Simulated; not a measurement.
Entries from a set of simulations; values are calculated unless marked as measured.

```
(KF)1(LiBr)3 [001] superlattice, started as rocksalt type: the cell at rest
1.0
     2.64656    2.64656    0.00000
    -2.64656    2.64656    0.00000
     0.00000    0.00000   11.83025
Br F K Li
3 1 1 3
Direct
  0.00000 0.00000 0.26938
  0.50000 0.50000 0.50000
  0.00000 0.00000 0.73062
  0.50000 0.50000 0.00000
  0.00000 0.00000 0.00000
  0.50000 0.50000 0.26845
  0.00000 0.00000 0.50000
  0.50000 0.50000 0.73155
# method: DFT PBEsol, scalar-relativistic, plane waves, PAW
# program: unnamed code
# settings of one run: cutoff 420 eV, 8×8×2 k-mesh, fixed occupations
# cost: 4 runs, 22 s in all on 8 threads of Arm Neoverse V2, shared host (the runs of this entry)
# notes: The structure was built from a prototype and need not be the compound’s stable phase. The starting cell was built on a prototype and not taken from a measurement, so the phase need not exist.
# space group after relaxation (within 0.01 Å): P4/mmm
# lattice constant a: 3.743 Å
# lattice constant b: 3.743 Å
# lattice constant c: 11.830 Å
# volume per atom: 20.7 Å³
# gap on the k-mesh: 4.96 eV
```

[Logs are printed without paths, hosts, clocks, repeated set-up lines and the standing remarks that a program may print on its own settings, such as how far it seeks lower states.]

[Hosts, paths, dates, database ids (printed as entryN), source tags and the programs' standing remarks are cut or masked in the printed files.]
